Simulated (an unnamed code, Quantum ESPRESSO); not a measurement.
# Charging Re(0001), 4 layers, part 4 of 6

Aim: potential against charge for Re(0001), 4 layers facing a metal electrode, and the capacitance that follows.

Quantum ESPRESSO 7.5; plane-wave DFT, PBE, GBRV ultrasoft pseudopotentials; geometry by the unnamed code with PAW datasets.

So far. Step 8 (Self-consistent run: charge 0.0396 e): The electrode's potential over the Fermi level goes from 7.794 to 10.639 eV, the far face's from 5.162 to 5.160 eV. Step 8 (Self-consistent run: charge 0.0396 e): Gauss's law asks for a slope of 180.95 q/A = 1.086 eV/Å in the gap; the run gives 1.086.

## (10) SCF with pw.x: constant Fermi level -3.0 eV

GC-SCF turns the question round: the Fermi level is set (gcscf_mu, against the electrode) and the charge is found.

File mu0.in:

```
&control
  prefix = 'mu0'
  outdir = './out'
  pseudo_dir = './pseudo'
  calculation = 'scf'
  tprnfor = .true.
/
&system
  ibrav = 0
  nat = 4
  ntyp = 1
  ecutwfc = 40
  ecutrho = 200
  occupations = 'smearing'
  smearing = 'mv'
  degauss = 0.02
  assume_isolated = 'esm'
  esm_bc = 'bc3'
  lgcscf = .true.
  gcscf_mu = -3.0
  gcscf_conv_thr = 0.001
/
&electrons
  conv_thr = 1e-09
  mixing_beta = 0.2
  electron_maxstep = 160
  mixing_mode = 'TF'
  diagonalization = 'rmm-davidson'
  diago_rmm_conv = .false.
  diago_full_acc = .true.
/
ATOMIC_SPECIES
  Re  186.2070  re_pbe_v1.2.uspp.F.UPF
CELL_PARAMETERS angstrom
  2.75999999997399 0.00000000000000 0.00000000000000
  1.37999999998699 2.39023011442253 0.00000000000000
  0.00000000000000 0.00000000000000 21.68610000000000
ATOMIC_POSITIONS crystal
  Re  0.666666666667 0.666666666667 -0.130549477470
  Re  0.000000000000 0.000000000000 -0.027778578170
  Re  0.666666666667 0.666666666667 0.079191880229
  Re  -0.000000000000 -0.000000000000 0.176661964270
K_POINTS automatic
  12 12 1 0 0 0
```

The run is started by

```console
> OMP_NUM_THREADS=1 mpirun -n 4 pw.x -nk 4 -in mu0.in > mu0.out
```

Output:

```text
[banner, memory and clock lines left out]
Program PWSCF v.7.5 starts
[citation notice left out]

[...]
Message from routine iosys:
[...]
Message from routine setup:
[...]
bravais-lattice index     =            0
     lattice parameter (alat)  =       5.2156  a.u.
     unit-cell volume          =     965.4435 (a.u.)^3
     number of atoms/cell      =            4
     number of atomic types    =            1
     number of electrons       =        60.00
     number of Kohn-Sham states=           36
     kinetic-energy cutoff     =      40.0000  Ry
     charge density cutoff     =     200.0000  Ry
     scf convergence threshold =      1.0E-09
     mixing beta               =       0.2000
     number of iterations used =            8  TF        mixing
     Exchange-correlation= SLA  PW   PBE  PBE
                           (   1   4   3   4   0   0   0)

     Effective Screening Medium Method
     Boundary Conditions: Vacuum-Slab-Metal
     total charge in unit cell        =   0.0000
     grid points for fit at edges     =        4

     >>>>> Grand-Canonical SCF is activated <<<<<
     Initial Total Charge  =     0.000000 e
     Target Fermi Energy   =    -3.000000 eV
     Thr. of Fermi Energy  =     0.001000 eV
     Wave-shift of Kerker  =     0.400000 bohr^-1
     Wave-shift of Hartree =     1.500000 bohr^-1
     Mixing Rate of Fermi  =     0.050000

[...]
PseudoPot. # 1 for Re read from file:
     ./pseudo/re_pbe_v1.2.uspp.F.UPF
     Pseudo is Ultrasoft + core correction, Zval = 15.0
     Generated by new atomic code, or converted to UPF format
     Using radial grid of  981 points,  8 beta functions with:
                l(1) =   0
                l(2) =   0
                l(3) =   1
                l(4) =   1
                l(5) =   2
                l(6) =   2
                l(7) =   3
                l(8) =   3
     Q(r) pseudized with  8 coefficients,  rinner =    1.150   1.150   1.150
                                                       1.150   1.150   1.150
                                                       1.150

     atomic species   valence    mass     pseudopotential
     Re               15.00   186.20700     Re( 1.00)

      6 Sym. Ops. (no inversion) found

[...]
number of k points=    19  Marzari-Vanderbilt smearing, width (Ry)=  0.0200
[...]
Dense  grid:    46103 G-vectors     FFT dimensions: (  24,  24, 192)

     Smooth grid:    33093 G-vectors     FFT dimensions: (  24,  24, 180)

     Initial potential from superposition of free atoms

     starting charge      57.9998, renormalised to      60.0000

     negative rho (up, down):  5.246E-01 0.000E+00
     Starting wfcs are   52 randomized atomic wfcs

     Self-consistent Calculation

     iteration #  1     ecut=    40.00 Ry     beta= 0.20
     Davidson diagonalization with overlap
     ethr =  1.00E-05,  avg # of iterations = 28.5

     negative rho (up, down):  5.246E-01 0.000E+00

     total energy              =    -762.67543691 Ry
     estimated scf accuracy    <       0.40713096 Ry

     total charge of GC-SCF    =      -0.00479657 e
     the Fermi energy          =      -4.33120472 eV
                        (error :       1.33120472 eV)

     iteration #  2     ecut=    40.00 Ry     beta= 0.20
[...]
negative rho (up, down):  5.273E-01 0.000E+00

[...]
total energy              =    -762.34817172 Ry
     estimated scf accuracy    <       0.26575693 Ry

     total charge of GC-SCF    =      -0.01376730 e
     the Fermi energy          =      -3.51048821 eV
                        (error :       0.51048821 eV)

     iteration #  3     ecut=    40.00 Ry     beta= 0.20
     RMM-DIIS diagonalization
     c_bands:  1 eigenvalues not converged
     c_bands:  1 eigenvalues not converged
[...]
negative rho (up, down):  5.274E-01 0.000E+00

[...]
total energy              =    -762.42481444 Ry
     estimated scf accuracy    <       0.04534225 Ry

     total charge of GC-SCF    =      -0.01383584 e
     the Fermi energy          =      -3.06923710 eV
                        (error :       0.06923710 eV)

     iteration #  4     ecut=    40.00 Ry     beta= 0.20
     RMM-DIIS diagonalization
     c_bands:  1 eigenvalues not converged
[...]
negative rho (up, down):  5.282E-01 0.000E+00

[...]
total energy              =    -762.45610762 Ry
     estimated scf accuracy    <       0.00791801 Ry

     total charge of GC-SCF    =      -0.01190480 e
     the Fermi energy          =      -2.48263650 eV
                        (error :       0.51736350 eV)

     iteration #  5     ecut=    40.00 Ry     beta= 0.20
[...]
negative rho (up, down):  5.292E-01 0.000E+00

[...]
total energy              =    -762.46174353 Ry
     estimated scf accuracy    <       0.00254732 Ry

     total charge of GC-SCF    =      -0.01299429 e
     the Fermi energy          =      -3.16960923 eV
                        (error :       0.16960923 eV)

     iteration #  6     ecut=    40.00 Ry     beta= 0.20
     RMM-DIIS diagonalization
[...]
negative rho (up, down):  5.300E-01 0.000E+00

[...]
total energy              =    -762.46245332 Ry
     estimated scf accuracy    <       0.00107721 Ry

     total charge of GC-SCF    =      -0.01240862 e
     the Fermi energy          =      -2.86695084 eV
                        (error :       0.13304916 eV)

[...]
iteration # 27     ecut=    40.00 Ry     beta= 0.20
     RMM-DIIS diagonalization
[...]
negative rho (up, down):  5.295E-01 0.000E+00

[...]
total energy              =    -762.46403525 Ry
     estimated scf accuracy    <          2.4E-09 Ry

     total charge of GC-SCF    =      -0.01433845 e
     the Fermi energy          =      -3.00051261 eV
                        (error :       0.00051261 eV)

     iteration # 28     ecut=    40.00 Ry     beta= 0.20
     RMM-DIIS diagonalization
[...]
negative rho (up, down):  5.294E-01 0.000E+00

[...]
total energy              =    -762.46426105 Ry
     estimated scf accuracy    <          2.1E-09 Ry

     total charge of GC-SCF    =      -0.01439943 e
     the Fermi energy          =      -3.00050946 eV
                        (error :       0.00050946 eV)

     iteration # 29     ecut=    40.00 Ry     beta= 0.20
     RMM-DIIS diagonalization
[...]
negative rho (up, down):  5.294E-01 0.000E+00

[...]
total energy              =    -762.46430203 Ry
     estimated scf accuracy    <          2.2E-09 Ry

     total charge of GC-SCF    =      -0.01441848 e
     the Fermi energy          =      -3.00011912 eV
                        (error :       0.00011912 eV)

     iteration # 30     ecut=    40.00 Ry     beta= 0.20
[...]
negative rho (up, down):  5.294E-01 0.000E+00

[...]
End of self-consistent calculation

          k = 0.0000 0.0000 0.0000 (  4091 PWs)   bands (ev):

   -82.8671 -82.7760 -82.7547 -82.6231 -45.1854 -44.9327 -44.4520 -44.2376
   -44.2376 -44.1433 -44.1433 -44.1331 -44.0761 -44.0761 -43.9569 -43.9569
   -12.2104 -10.8965  -9.6162  -9.4429  -5.1783  -4.9165  -4.5961  -4.5961
    -4.4801  -4.4801  -4.4557  -4.0553  -4.0553  -3.8354  -3.8354  -3.2686
    -2.3361  -2.0480  -2.0480  -1.0411

          k = 0.0000 0.0962 0.0000 (  4119 PWs)   bands (ev):

   -82.8614 -82.7714 -82.7493 -82.6192 -45.1643 -44.9240 -44.4698 -44.2927
   -44.2547 -44.2155 -44.1599 -44.1503 -44.1078 -44.0888 -44.0092 -43.9686
   -11.9309 -10.6220  -9.3245  -9.1624  -5.4774  -5.0767  -4.8940  -4.7422
    -4.3732  -4.2643  -4.2635  -4.1389  -4.0533  -3.8462  -3.6217  -3.2847
    -2.9434  -2.1726  -2.1434  -1.1311

[...]
the Fermi energy is    -3.0000 ev

!    total energy              =    -762.46425339 Ry
     estimated scf accuracy    <          5.5E-10 Ry

!    total charge of GC-SCF    =      -0.01441301 e
     smearing contrib. (-TS)   =       0.00327310 Ry
     internal energy E=F+TS    =    -762.46752649 Ry

     The total energy is F=E-TS. E is the sum of the following terms:
     one-electron contribution =  -64347.67562546 Ry
     hartree contribution      =   32155.03841462 Ry
     xc contribution           =    -210.09779228 Ry
     ewald contribution        =   31640.26429862 Ry
     pot.stat. contrib. (-muN) =       0.00317801 Ry

     convergence has been achieved in  30 iterations

     negative rho (up, down):  5.294E-01 0.000E+00

     Forces acting on atoms (cartesian axes, Ry/au):

     atom    1 type  1   force =     0.00000000    0.00000000    0.04674778
     atom    2 type  1   force =     0.00000000    0.00000000   -0.04498806
     atom    3 type  1   force =     0.00000000    0.00000000   -0.00196966
     atom    4 type  1   force =     0.00000000    0.00000000    0.00051026

     Total force =     0.064911     Total SCF correction =     0.000628

[...]
```

Read from the output:

- Fermi energy: -3 eV
- charge found by GC-SCF: -0.01441 e
- vacuum line at the lower end of the cell, over the Fermi level: 5.153 eV
- slope of the potential above: -0.3951 eV/Å
- vacuum line at the upper end of the cell, over the Fermi level: 3.000 eV

The potential energy, planar mean oscillates, so the rows of the table below give means over windows of 2.26 Å about each position, cut where the curve ends. Its maxima inside the range that stand out by 2 % of the span (Å: eV): -1.7: -1.99, 0.6: -1.33, 2.8: -3.29, 6.3: 4.60. Its minima: -2.7: -14.3, -0.8: -14.6, 1.8: -14.5, 3.7: -14.3.

Electrostatic potential energy of an electron; zero at the Fermi level. Table of potential energy, planar mean by z; means over each step:

```
z (Å)  potential energy, planar mean (eV)
-9.71                                5.15
-7.45                                5.15
-5.19                                4.53
-2.93                               -9.10
-0.67                               -9.58
 1.59                               -9.56
 3.85                               -9.32
 6.11                                4.04
 8.37                                3.97
10.63                                3.29
```

Gauss's law asks for a slope of 180.95 q/A = -0.395 eV/Å in the gap; the run gives -0.395.

## (11) SCF with pw.x: constant Fermi level -5.5 eV

mu1.in, as its differences from the input of step 10:

```diff
@@ -1,3 +1,3 @@
 &control
-  prefix = 'mu0'
+  prefix = 'mu1'
   outdir = './out'
@@ -19,3 +19,3 @@
   lgcscf = .true.
-  gcscf_mu = -3.0
+  gcscf_mu = -5.5
   gcscf_conv_thr = 0.001
```

The run is started by

```console
> OMP_NUM_THREADS=1 mpirun -n 4 pw.x -nk 4 -in mu1.in > mu1.out
```

Output:

```text
[banner, memory and clock lines left out]
Program PWSCF v.7.5 starts
[...]
Message from routine iosys:
[...]
Message from routine setup:
[...]
number of electrons       =        60.00
     number of Kohn-Sham states=           36
     kinetic-energy cutoff     =      40.0000  Ry
     charge density cutoff     =     200.0000  Ry
[...]
number of k points=    19  Marzari-Vanderbilt smearing, width (Ry)=  0.0200
[...]
Dense  grid:    46103 G-vectors     FFT dimensions: (  24,  24, 192)
[...]
negative rho (up, down):  5.246E-01 0.000E+00
     Starting wfcs are   52 randomized atomic wfcs
[...]
negative rho (up, down):  5.250E-01 0.000E+00
[...]
estimated scf accuracy    <       0.43948952 Ry
[...]
the Fermi energy          =      -4.45620472 eV
[...]
negative rho (up, down):  5.253E-01 0.000E+00
[...]
estimated scf accuracy    <       0.26392668 Ry
[...]
the Fermi energy          =      -5.85033729 eV
[...]
negative rho (up, down):  5.263E-01 0.000E+00
[...]
estimated scf accuracy    <       0.32963944 Ry
[...]
the Fermi energy          =      -3.67416743 eV
[...]
negative rho (up, down):  5.270E-01 0.000E+00
[...]
estimated scf accuracy    <       0.01600116 Ry
[...]
the Fermi energy          =      -5.86885934 eV
[...]
negative rho (up, down):  5.279E-01 0.000E+00
[...]
estimated scf accuracy    <       0.00616250 Ry
[...]
the Fermi energy          =      -5.48653921 eV
[...]
negative rho (up, down):  5.291E-01 0.000E+00
[...]
estimated scf accuracy    <       0.00087929 Ry
[...]
the Fermi energy          =      -5.43088676 eV
[...]
negative rho (up, down):  5.301E-01 0.000E+00
[...]
estimated scf accuracy    <       0.00152206 Ry
[...]
the Fermi energy          =      -5.59993334 eV
[...]
negative rho (up, down):  5.302E-01 0.000E+00
[...]
estimated scf accuracy    <       0.00018023 Ry
[...]
the Fermi energy          =      -5.55665059 eV
[...]
negative rho (up, down):  5.299E-01 0.000E+00
[...]
estimated scf accuracy    <       0.00003416 Ry
[...]
the Fermi energy          =      -5.50916189 eV
[...]
negative rho (up, down):  5.296E-01 0.000E+00
[...]
estimated scf accuracy    <       0.00002882 Ry
[...]
the Fermi energy          =      -5.50183324 eV
[...]
negative rho (up, down):  5.296E-01 0.000E+00
[...]
estimated scf accuracy    <       0.00000404 Ry
[...]
the Fermi energy          =      -5.49861995 eV
[...]
negative rho (up, down):  5.296E-01 0.000E+00
[...]
estimated scf accuracy    <       0.00000299 Ry
[...]
the Fermi energy          =      -5.49542935 eV
[...]
negative rho (up, down):  5.295E-01 0.000E+00
[...]
estimated scf accuracy    <       0.00000095 Ry
[...]
the Fermi energy          =      -5.49795777 eV
[...]
negative rho (up, down):  5.294E-01 0.000E+00
[...]
estimated scf accuracy    <       0.00000078 Ry
[...]
the Fermi energy          =      -5.49596574 eV
[...]
negative rho (up, down):  5.294E-01 0.000E+00
[...]
estimated scf accuracy    <       0.00000034 Ry
[...]
the Fermi energy          =      -5.49779120 eV
[...]
negative rho (up, down):  5.294E-01 0.000E+00
[...]
estimated scf accuracy    <       0.00000042 Ry
[...]
the Fermi energy          =      -5.49744271 eV
[...]
negative rho (up, down):  5.294E-01 0.000E+00
[...]
estimated scf accuracy    <       0.00000014 Ry
[...]
the Fermi energy          =      -5.49782140 eV
[...]
negative rho (up, down):  5.294E-01 0.000E+00
[...]
estimated scf accuracy    <       0.00000009 Ry
[...]
the Fermi energy          =      -5.49779992 eV
[...]
negative rho (up, down):  5.294E-01 0.000E+00
[...]
estimated scf accuracy    <       0.00000005 Ry
[...]
the Fermi energy          =      -5.49861954 eV
[...]
negative rho (up, down):  5.293E-01 0.000E+00
[...]
estimated scf accuracy    <       0.00000003 Ry
[...]
the Fermi energy          =      -5.49867705 eV
[...]
negative rho (up, down):  5.293E-01 0.000E+00
[...]
estimated scf accuracy    <       0.00000005 Ry
[...]
the Fermi energy          =      -5.49907778 eV
[...]
negative rho (up, down):  5.293E-01 0.000E+00
[...]
estimated scf accuracy    <       0.00000001 Ry
[...]
the Fermi energy          =      -5.49889031 eV
[...]
negative rho (up, down):  5.293E-01 0.000E+00
[...]
estimated scf accuracy    <          7.1E-09 Ry
[...]
the Fermi energy          =      -5.49916212 eV
[...]
negative rho (up, down):  5.293E-01 0.000E+00
[...]
estimated scf accuracy    <          4.7E-09 Ry
[...]
the Fermi energy          =      -5.49915926 eV
[...]
negative rho (up, down):  5.293E-01 0.000E+00
[...]
estimated scf accuracy    <          2.9E-09 Ry
[...]
the Fermi energy          =      -5.49931039 eV
[...]
negative rho (up, down):  5.293E-01 0.000E+00
[...]
estimated scf accuracy    <          2.5E-09 Ry
[...]
the Fermi energy          =      -5.49933829 eV
[...]
negative rho (up, down):  5.293E-01 0.000E+00
[...]
estimated scf accuracy    <          1.4E-09 Ry
[...]
the Fermi energy          =      -5.49956035 eV
[...]
negative rho (up, down):  5.293E-01 0.000E+00
[...]
estimated scf accuracy    <          1.6E-09 Ry
[...]
the Fermi energy          =      -5.49966269 eV
[...]
negative rho (up, down):  5.293E-01 0.000E+00
[...]
the Fermi energy is    -5.4997 ev
!    total energy              =    -762.46321527 Ry
     estimated scf accuracy    <          3.6E-10 Ry
!    total charge of GC-SCF    =       0.00361781 e
     smearing contrib. (-TS)   =       0.00320201 Ry
     internal energy E=F+TS    =    -762.46641728 Ry
[...]
one-electron contribution =  -64336.63852661 Ry
     hartree contribution      =   32144.00076978 Ry
     xc contribution           =    -210.09149660 Ry
     ewald contribution        =   31640.26429862 Ry
[...]
convergence has been achieved in  29 iterations
     negative rho (up, down):  5.293E-01 0.000E+00
[...]
Total force =     0.064746     Total SCF correction =     0.000663
[...]
```

Numbers from this step:

| Quantity | Value |
| --- | --- |
| Fermi energy | -5.500 eV |
| charge found by GC-SCF | 0.003618 e |
| vacuum line at the lower end of the cell, over the Fermi level | 5.152 eV |
| slope of the potential above | 0.09925 eV/Å |
| vacuum line at the upper end of the cell, over the Fermi level | 5.500 eV |

Gauss's law asks for a slope of 180.95 q/A = 0.099 eV/Å in the gap; the run gives 0.099.

(Continued in part 5 of 6.)

[Logs are printed without paths, hosts, clocks, repeated set-up lines and the standing remarks that a program may print on its own settings, such as how far it seeks lower states.]

[Hosts, paths, dates, database ids (printed as entryN), source tags and the programs' standing remarks are cut or masked in the printed files.]

[Maps of the electrostatic potential energy from the unnamed code leave out the sawtooth potential of an applied field or a dipole correction, so their vacuum need not be flat; planar profiles and work functions include it.]
